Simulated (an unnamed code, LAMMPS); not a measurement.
# Aqueous NH4+ and HSO4-, 4.9 mol of salt per kg of water at 330 K (179 atoms) in motion, part 2 of 2

How do the atoms of aqueous NH4+ and HSO4-, 4.9 mol of salt per kg of water at 330 K (179 atoms) move, and what local order do they keep?

unnamed code; Kohn-Sham DFT, PBE+D3(BJ), PAW (set soft_2), plane waves.

The cell: 61 O, 4 S, 110 H and 4 N. The network of contacts between molecules at the start is that of the classical potential that made the cell. The concentration wasn't checked against solubility and may exceed it. The density was typed from a rule of thumb and may lie off the real one at this temperature. Sampling is at Γ alone, for a cell whose shortest periodic width is 12 Å.

So far. Step 4 (Dynamics started at 330 K): Over the second half of 125 fs the temperature averages 417 K with swings of 17 K r.m.s. The conserved energy stays within 0.13 meV/atom, peak to peak. From first frame to last H has the largest mean square displacement, 0.75 Å² at the end; the farthest move is 2.82 Å. The mean temperature of 417 K lies well off the 330 K of the input: without a thermostat, the energy that the start releases heats the cell.

**6. Single point at the last frame**

The last frame is solved once more, with the analyses that the dynamics left out.

input.yaml reads:

```yaml
crystal:
  lattice:
    - [11.956, 0.0, 0.0]
    - [0.0, 11.956, 0.0]
    - [0.0, 0.0, 11.956]
  atoms:
    - { symbol: O, position: [0.40455, 0.82854, 0.29824] }
    - { symbol: S, position: [0.48749, 0.77268, 0.38214] }
    - { symbol: O, position: [0.5661, 0.71427, 0.29992] }
    - { symbol: O, position: [0.41983, 0.68355, 0.44142] }
    - { symbol: O, position: [0.51931, 0.86606, 0.45627] }
    - { symbol: H, position: [0.33581, 0.8762, 0.3348] }
    - { symbol: O, position: [0.28275, 0.78863, 0.803] }
    - { symbol: S, position: [0.38265, 0.85823, 0.85223] }
    - { symbol: O, position: [0.41598, 0.80673, 0.96501] }
    - { symbol: O, position: [0.33463, 0.97486, 0.86532] }
    - { symbol: O, position: [0.46611, 0.84763, 0.76167] }
    - { symbol: H, position: [0.28423, 0.77673, 0.71687] }
    - { symbol: O, position: [0.11819, 0.99873, 0.85601] }
    - { symbol: S, position: [0.07254, 0.09415, 0.77568] }
    - { symbol: O, position: [0.97866, 0.13576, 0.84267] }
    - { symbol: O, position: [0.02895, 0.03111, 0.67722] }
    - { symbol: O, position: [0.16838, 0.16132, 0.74995] }
    - { symbol: H, position: [0.20891, 0.99871, 0.84698] }
    - { symbol: O, position: [0.10033, 0.8323, 0.21523] }
    - { symbol: S, position: [0.11007, 0.85884, 0.34564] }
    - { symbol: O, position: [0.01031, 0.93228, 0.38083] }
    - { symbol: O, position: [0.22066, 0.92801, 0.34523] }
    - { symbol: O, position: [0.11556, 0.75435, 0.41501] }
    - { symbol: H, position: [0.17239, 0.86328, 0.16724] }
    - { symbol: "N", position: [0.00809, 0.78933, 0.9478] }
    - { symbol: H, position: [0.0584, 0.72472, 0.96096] }
    - { symbol: H, position: [0.98128, 0.81816, 0.02661] }
    - { symbol: H, position: [0.94064, 0.74616, 0.91114] }
    - { symbol: H, position: [0.04125, 0.85236, 0.89579] }
    - { symbol: "N", position: [0.80578, 0.48909, 0.49882] }
    - { symbol: H, position: [0.89139, 0.49202, 0.51451] }
    - { symbol: H, position: [0.77214, 0.42076, 0.4606] }
    [... 141 atom lines left out ...]
    - { symbol: O, position: [0.44604, 0.10339, 0.37372] }
    - { symbol: H, position: [0.38503, 0.12385, 0.41819] }
    - { symbol: H, position: [0.44705, 0.0232, 0.38382] }
    - { symbol: O, position: [0.86295, 0.72547, 0.14708] }
    - { symbol: H, position: [0.78376, 0.75401, 0.13205] }
    - { symbol: H, position: [0.90317, 0.79569, 0.17067] }
kpoints:
  mp_grid: { grid: [1, 1, 1] }
hamiltonian:
  xc: pbe
  dispersion: d3bj
scf:
  occupations: { method: fixed }
output:
  forces: true
  stress: true
  populations: true
  dos:
    method: { smearing: { sigma: 0.08 } }
    de: 0.1
    projected: { site_lists: { H: [H], "N": ["N"], O: [O], S: [S] } }
  eigenvalues: true
  write_density: true
  write_potential: true
  volumetric_format: npy
  elf: true
```

Command:

```bash
dft run input.yaml --threads 4 --pin off --max-ram 8192MiB --backend cpu --events-out ev --progress --plain --runs-dir out
```

Run time: 28 s. Hardware: 4 threads of Arm Neoverse V2, shared host; peak memory 2.3 GiB.

The program notes that the exchange-correlation potential is rough where the density is thin.

The run gave:

```yaml
free_energy: -41525.1869 eV
free_energy_per_atom: -231.9843 eV/atom
scf_cycles: 10
pressure: 0.03175 GPa
r_m_s_force_component: 0.8967 eV/Å
longest_force: 3.92 eV/Å
fermi_energy: -1.382 eV
spacing_of_highest_filled_and_lowest_empty_level: 4.274 eV
spilling_of_the_projection: 0.0135
```

Neighbours are counted within 1.21 Å (H-O), 1.27 Å (H-N), 2.02 Å (O-S), the cutoffs taken from the dynamics.

Length of the force by element and coordination:

| element | coordination | atoms | mean length of the force (eV/Å) | spread | least | most |
| --- | --- | --- | --- | --- | --- | --- |
| H | all | 110 | 1.10 | 0.555 | 0.279 | 2.63 |
| N | all | 4 | 2.61 | 0.776 | 1.90 | 3.92 |
| O | all | 61 | 1.75 | 0.681 | 0.274 | 2.99 |
| O | 1 | 12 | 1.70 | 0.69 | 0.666 | 2.90 |
| O | 2 | 49 | 1.76 | 0.678 | 0.274 | 2.99 |
| S | all | 4 | 2.09 | 0.965 | 0.737 | 3.45 |

Löwdin charges by element and coordination (they lack the spilled electrons, 0.039 e an atom on average):

| element | coordination | atoms | mean charge (e) | spread | least | most |
| --- | --- | --- | --- | --- | --- | --- |
| H | all | 110 | 0.387 | 0.0196 | 0.329 | 0.424 |
| N | all | 4 | -0.507 | 0.0099 | -0.518 | -0.496 |
| O | all | 61 | -0.706 | 0.0364 | -0.807 | -0.630 |
| O | 1 | 12 | -0.755 | 0.0208 | -0.807 | -0.723 |
| O | 2 | 49 | -0.694 | 0.0283 | -0.772 | -0.630 |
| S | all | 4 | 2.40 | 0.048 | 2.33 | 2.47 |

States in the cell by windows of 1 eV, zero at the Fermi level; the larger projections on atomic orbitals stand beside the total:

| from (eV) | to (eV) | total | O p | H s | O s | N p |
| --- | --- | --- | --- | --- | --- | --- |
| -10 | -9 | 5.0 | 2.3 | 0.6 | 1.3 | 0.0 |
| -9 | -8 | 4.9 | 3.1 | 1.1 | 0.4 | 0.0 |
| -8 | -7 | 45.7 | 25.2 | 12.3 | 0.8 | 5.6 |
| -7 | -6 | 65.1 | 35.7 | 17.1 | 1.3 | 8.9 |
| -6 | -5 | 24.2 | 15.3 | 3.1 | 2.4 | 0.9 |
| -5 | -4 | 16.1 | 12.3 | 1.3 | 1.8 | 0.1 |
| -4 | -3 | 40.2 | 32.5 | 2.7 | 3.9 | 0.3 |
| -3 | -2 | 59.7 | 52.6 | 1.8 | 3.2 | 0.5 |
| -2 | -1 | 61.1 | 58.6 | 0.5 | 0.7 | 0.3 |
| -1 | 0 | 63.9 | 62.6 | 0.3 | 0.2 | 0.3 |
| 0 | 1 | 2.0 | 1.9 | 0.0 | 0.0 | 0.0 |
| 1 | 4 | 0.0 | 0.0 | 0.0 | 0.0 | 0.0 |
| 4 | 5 | 2.0 | 0.1 | 1.2 | 0.4 | 0.0 |

The curve was stored every 0.100 eV, coarse against its broadening of 0.08 eV, so these counts are rough.

With fixed occupations the program's Fermi level is the highest filled level; weight inside the gap is the broadening of levels at its edges.

Between -23 and -10 eV lie 132 more states.

The levels nearest the highest filled one (over half full), pooled over k-points and spins:

| level less the highest filled one (eV) | occupation |
| --- | --- |
| -0.222 | 2 |
| -0.194 | 2 |
| -0.176 | 2 |
| -0.114 | 2 |
| -0.0213 | 2 |
| 0 | 2 |
| 4.27 | 0 |
| 5.40 | 0 |
| 5.60 | 0 |
| 5.71 | 0 |
| 5.76 | 0 |
| 5.86 | 0 |

Electrostatic potential energy in the bc plane at fractional x = 0.102, with atoms of O and S and H within 0.2 Å of it. With pseudopotentials it is smooth inside the atoms' cores, unlike the true potential.

Ten even steps from '0' (-40 eV) to '9' (6 eV), each cell a mean:
```
9999999999999999999998998889999999
9999999999999999999999998889999999
1488999999999999999999999999889972
0155689999999999999999999999999950
4300058999999999999999999999999996
7300037999999999999999999999999999
8743478999999999999999999999999999
9988899999999999999999999999999999
9999999999999999999999999999999999
9999999999999999999999999999999999
9999999999999999999999999999999999
9999999999999999999999999999999999
9999999999888999864688998668999999
9999999987567996136777883003767899
9999999983158997468999995101101589
9876656998789999999999999762010279
9843000699999999999999999984101589
9987201799999999999999999984126899
9998614899999999999999999971006999
9999757899999999999999999984127999
9999866889999999999999999999899999
9998300488987478999999999999999999
9998200488986148999999999999999999
9998867899999889999987999999999999
```
Columns run along b (12.0 Å; values clipped at the 3rd and 97th percentile), rows up along c (12.0 Å). Atoms in or near the plane, at fractional coordinates: O at (0.00, 0.86), O at (0.83, 0.22), S at (0.86, 0.35), O at (0.75, 0.42), H at (0.30, 0.39), O at (0.16, 0.29), H at (0.16, 0.21), H at (0.48, 0.42), H at (0.39, 0.07), O at (0.16, 0.08).

Valence density in the bc plane at fractional x = 0.102, with atoms of O and S and H within 0.2 Å of it. It is the smooth field of the valence electrons, not physical close to the nuclei.

Values in e/Å³, 13 rows by 16 columns, each cell a mean:
```
0.2 0.1 0.1 0.0 0.0 0.0 0.0 0.0 0.1 0.3 0.3 0.2 0.2 0.1 0.0 0.1
3.3 0.5 0.1 0.0 0.0 0.0 0.0 0.0 0.0 0.0 0.0 0.0 0.1 0.1 0.2 2.3
1.8 1.0 0.9 0.2 0.0 0.0 0.0 0.0 0.0 0.0 0.0 0.0 0.0 0.0 0.1 1.0
0.5 0.8 0.9 0.3 0.0 0.0 0.0 0.0 0.0 0.0 0.0 0.0 0.0 0.0 0.0 0.1
0.3 0.2 0.1 0.0 0.0 0.0 0.0 0.0 0.0 0.0 0.0 0.0 0.1 0.1 0.0 0.1
0.0 0.0 0.0 0.0 0.0 0.0 0.0 0.0 0.1 0.0 0.0 0.0 0.1 0.0 0.0 0.0
0.0 0.0 0.0 0.0 0.1 0.3 0.2 0.2 1.1 0.5 0.1 0.3 0.6 0.1 0.0 0.0
0.0 0.0 0.1 0.1 0.6 1.0 0.3 0.6 1.0 0.5 0.2 2.2 4.3 1.0 0.5 0.2
0.1 0.8 2.4 0.9 0.2 0.2 0.1 0.1 0.1 0.1 0.1 0.3 0.9 0.9 0.8 0.3
0.1 0.7 3.6 1.2 0.0 0.0 0.0 0.0 0.0 0.0 0.0 0.0 0.8 3.0 0.9 0.1
0.0 0.1 0.6 0.2 0.0 0.0 0.0 0.0 0.0 0.0 0.0 0.0 1.0 3.7 0.8 0.0
0.0 0.4 3.4 1.7 0.1 0.1 0.6 0.3 0.1 0.1 0.0 0.0 0.0 0.1 0.1 0.0
0.0 0.3 2.4 1.3 0.1 0.1 0.8 0.4 0.1 0.5 0.5 0.1 0.0 0.0 0.0 0.0
```
Columns run along b (12.0 Å), rows up along c (12.0 Å). Atoms in or near the plane, at fractional coordinates: O at (0.00, 0.86), O at (0.83, 0.22), S at (0.86, 0.35), O at (0.75, 0.42), H at (0.30, 0.39), O at (0.16, 0.29), H at (0.16, 0.21), H at (0.48, 0.42), H at (0.39, 0.07), O at (0.16, 0.08).

Mean Löwdin charges: H +0.39, N -0.51, O -0.71, S +2.40 e (they miss 1.3 % of the electrons, so they add up to more than the cell's charge). The largest share in the top eV of filled states is O p (99 % of the projected weight), and in the lowest eV of empty states H s (64 % of the projected weight).

A closer look about N35, which bears the longest force: 13 atoms, nearest first, numbered in the order of the input, with positions taken from that point.

| atom | x | y | z | distance (Å) | bonds | Löwdin charge (e) | Fx | Fy | Fz (eV/Å) |
| --- | --- | --- | --- | --- | --- | --- | --- | --- | --- |
| N35 | 0.00 | 0.00 | 0.00 | 0.00 | 4 | -0.50 | -0.97 | 2.58 | -2.79 |
| H38 | -0.32 | -0.44 | 0.83 | 0.99 | 1 | 0.38 | -0.59 | -0.99 | 1.40 |
| H37 | 0.81 | -0.49 | -0.38 | 1.02 | 1 | 0.35 | 0.37 | -0.61 | 0.23 |
| H39 | 0.29 | 1.05 | 0.21 | 1.11 | 1 | 0.34 | -0.79 | -1.22 | -0.58 |
| H36 | -0.79 | -0.02 | -0.78 | 1.11 | 1 | 0.34 | 1.40 | 0.22 | 1.67 |
| O162 | 0.66 | 2.69 | 0.41 | 2.80 | 2 | -0.66 | 1.04 | -0.20 | 0.40 |
| H134 | 2.91 | 0.27 | -0.72 | 3.01 | 1 | 0.41 | 0.54 | -0.28 | -0.77 |
| O165 | 2.14 | -2.10 | 0.47 | 3.03 | 2 | -0.77 | -0.10 | 0.09 | -0.82 |
| H163 | 1.65 | 2.53 | 0.37 | 3.05 | 1 | 0.40 | -0.60 | 0.41 | -0.01 |
| O75 | -2.19 | -0.27 | -2.25 | 3.15 | 2 | -0.67 | 1.24 | 0.00 | 0.66 |
| H166 | 1.43 | -2.74 | 0.74 | 3.18 | 1 | 0.37 | 0.13 | 0.61 | 0.30 |
| O132 | 3.03 | 1.10 | -0.25 | 3.23 | 2 | -0.67 | -1.06 | 0.72 | 0.88 |
| H167 | 2.54 | -1.59 | 1.21 | 3.23 | 1 | 0.38 | 0.08 | -0.28 | 0.07 |

The column of bonds counts only the pairs H-O within 1.21 Å, H-N within 1.27 Å, O-S within 2.02 Å; other neighbours, such as metal atoms beside each other in a compound, aren't counted, and periodic images can show an atom twice.

**7. Summary of results**

```yaml
mean_temperature_second_half: 417.3 K
temperature_swing_second_half: 16.71 K
slope_of_the_conserved_energy_against_time_by_least_squares: -0.0373 meV/atom/ps
free_energy_per_atom: -231.9843 eV/atom
pressure: 0.03175 GPa
r_m_s_force_component: 0.8967 eV/Å
spacing_of_highest_filled_and_lowest_empty_level: 4.274 eV
wall_time_of_the_3_dft_runs: 35 min
```

In words: Over the second half of 125 fs the temperature averages 417 K with swings of 17 K r.m.s. The conserved energy stays within 0.13 meV/atom, peak to peak. The mean temperature of 417 K lies well off the 330 K of the input: without a thermostat, the energy that the start releases heats the cell. The run spans 0.12 ps, too short for its means to be equilibrium values. Counting bonds as in the table, all H atoms have 1, all N atoms have 4, 80 % of O atoms have 2 and all S atoms have 4 bonded neighbours. The 45 water molecules hold 2.31 hydrogen bonds each to other water on average, with a mean O–O distance of 2.87 Å. Between filled and empty levels lie 4.27 eV (at Γ alone); a semilocal functional tends to put such gaps too low. In a disordered cell it changes from sample to sample and from frame to frame.

Caveats: The network of contacts between molecules at the start is that of the classical potential that made the cell; DFT moved the atoms only locally, and no bond changed. The pressure of a single frame lacks the kinetic term, about 0.60 GPa here.

[Logs are printed without paths, hosts, clocks, repeated set-up lines and the standing remarks that a program may print on its own settings, such as how far it seeks lower states.]

[Hosts, paths, dates, database ids (printed as entryN), source tags and the programs' standing remarks are cut or masked in the printed files.]
